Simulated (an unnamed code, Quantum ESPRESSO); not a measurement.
# BP(110), H on both faces: the gap along the path at a withheld member of a series

How the rows were computed: Quantum ESPRESSO 7.5, PBE, GBRV ultrasoft. All atoms relax in a periodic cell with 16 Å of vacuum in the starting cell; runs with a sawtooth field of 0 and 0.1 V/Å and a dipole correction follow on the relaxed atoms, and bands along a path. Fermi-Dirac smearing of 0.002 Ry. The slabs take the lattice constants of the bulk relaxed by the same program. The series steps the number of layers.

| number of layers | gap along the path (eV) |
| --- | --- |
| 3 layers | 2.475 |
| 4 layers | 2.124 |
| 5 layers | 1.906 |
| 6 layers | 1.787 |
| 7 layers | 1.695 |
| 9 layers | 1.574 |
| 11 layers | 1.492 |

One more run was made and is withheld. What is the gap along the path at 8 layers?

**Fit.** The rows at 7 layers and 9 layers give a slope of (1.574 − (1.695))/(9 − (7)) = −0.0605, so a straight line gives 1.635 eV. A parabola through these and the row at 6 layers gives 1.624 eV.

**The withheld run.** 1.635 eV. The line misses by 0.000 and the parabola by −0.011 eV. The line does better here.

Caveats: Semilocal gaps are too small; no spin-orbit coupling; every broken bond is capped, which crowds large atoms; the ions are held in the field.

Measured cost of this study's runs, whether or not they are used above (PBE, 10 to 26 atoms), all on 4 MPI ranks of Arm Neoverse V2, shared host:

| program | run | k-mesh | cutoff | runs | wall time |
| --- | --- | --- | --- | --- | --- |
| Quantum ESPRESSO's pw.x | relaxation of atoms | 4×6×1 | 40 Ry | 8 | 2 to 16 min each |
| Quantum ESPRESSO's pw.x | SCF | 4×6×1 | 40 Ry | 16 | 16 s to 2.1 min each |
| Quantum ESPRESSO's pp.x | post-processing | – | – | 16 | 0.9 to 1.1 s each |
| Quantum ESPRESSO's pw.x | bands at fixed density | – | 40 Ry | 8 | 54 s to 7 min each |

Each time is that of one step. Some steps read the files of earlier runs, which need not all be listed here.
